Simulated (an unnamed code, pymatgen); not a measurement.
# Indexing a powder pattern

Radiation: Cu Kα1 X-rays, λ = 1.54056 Å. One phase. Its formula is Bi2As. Its calculated density is 9.13 g/cm³.

The pattern is calculated, not measured: kinematic powder X-ray diffraction, neutral independent atoms without anomalous dispersion, Lorentz-polarisation factor of an unpolarised beam without monochromator (pymatgen; isotropic B of 0.6 Å² (Bi) and 0.75 Å² (As)). Listed are lines of intensity 1 or more between 5° and 70°, the first 28.

| 2θ (°) | I |
| --- | --- |
| 9.504 | 3.4 |
| 19.075 | 7.9 |
| 20.765 | 5.1 |
| 24.826 | 18.2 |
| 28.723 | 2.5 |
| 28.782 | 46.0 |
| 30.320 | 100.0 |
| 31.496 | 7.8 |
| 34.710 | 42.6 |
| 41.071 | 37.4 |
| 41.114 | 1.1 |
| 45.654 | 3.4 |
| 46.454 | 1.3 |
| 48.586 | 6.2 |
| 48.662 | 1.8 |
| 48.905 | 35.1 |
| 48.942 | 2.1 |
| 50.924 | 36.6 |
| 52.657 | 3.7 |
| 57.739 | 4.5 |
| 58.451 | 2.2 |
| 59.483 | 12.0 |
| 59.614 | 4.5 |
| 63.071 | 1.3 |
| 65.456 | 1.3 |
| 65.518 | 1.5 |
| 65.750 | 3.3 |
| 67.402 | 15.1 |

Q: What are the crystal system, the lattice parameters and the possible space groups?

A cell with tetragonal axes accounts for every line: 1/d² = (h² + k²)/a² + l²/c². Least squares over the listed lines gives 1/a² = 0.051847 and 1/c² = 0.002892 Å⁻².

```
2θ (°)  1/d² obs     hkl  1/d² calc
 9.504   0.01157     002    0.01157
19.075   0.04627     004    0.04627
20.765   0.05474     101    0.05474
24.826   0.07788     103    0.07787
28.723   0.10369     110    0.10369
28.782   0.10411     006    0.10411
30.320   0.11526     112    0.11526
31.496   0.12415     105    0.12415
34.710   0.14996     114    0.14997
41.071   0.20739     200    0.20739
41.114   0.20781     116    0.20780
45.654   0.25366     204    0.25366
46.454   0.26213     211    0.26213
48.586   0.28526     213    0.28526
48.662   0.28610     109    0.28610
48.905   0.28879     118    0.28878
48.942   0.28920  0 0 10    0.28920
50.924   0.31150     206    0.31150
52.657   0.33153     215    0.33153
57.739   0.39289  1 1 10    0.39289
58.451   0.40178  1 0 11    0.40177
59.483   0.41478     220    0.41478
59.614   0.41644  0 0 12    0.41644
63.071   0.46105     224    0.46105
65.456   0.49265     303    0.49265
65.518   0.49348     219    0.49348
65.750   0.49659  2 0 10    0.49658
67.402   0.51888     226    0.51889
```

Cell: a = 4.3917 Å, c = 18.5953 Å; volume 358.7 Å³.

All indices obey h+k+l=2n, so the lattice is body-centred (I). The space group sets no further condition on zones or rows. Absences alone leave I4, I-4, I4/m, I422, I4mm, I-4m2, I-42m and I4/mmm; intensities must choose among them.

Z = ρV/(1.6605 M) = 9.13 × 358.7/(1.6605 × 492.88) = 4.00, so Z = 4.

The structure behind the pattern is Bi2As in I4/mmm (no. 139):

```csv
site,atom,x,y,z
4e,Bi,0,0,0.3229
4c,Bi,0,1/2,0
4e,As,0,0,0.1701
```

The structure is made up (other elements in a known structure type) and was relaxed with DFT (PBE) in that symmetry; it need not be stable.

Measured cost of the runs behind these results (Bi2As), all on 4 threads of Arm Neoverse V2, shared host:

| program | run | level | atoms | k-mesh | cutoff | wall time |
| --- | --- | --- | --- | --- | --- | --- |
| pymatgen | X-ray powder pattern | – | – | – | – | 1.3 s |
| unnamed code | cell relaxation | PBE | 6 | 9×9×9 | 420 eV | 72 s |

[Logs are printed without paths, hosts, clocks, repeated set-up lines and the standing remarks that a program may print on its own settings, such as how far it seeks lower states.]

[A formula made up here can match a known compound.]
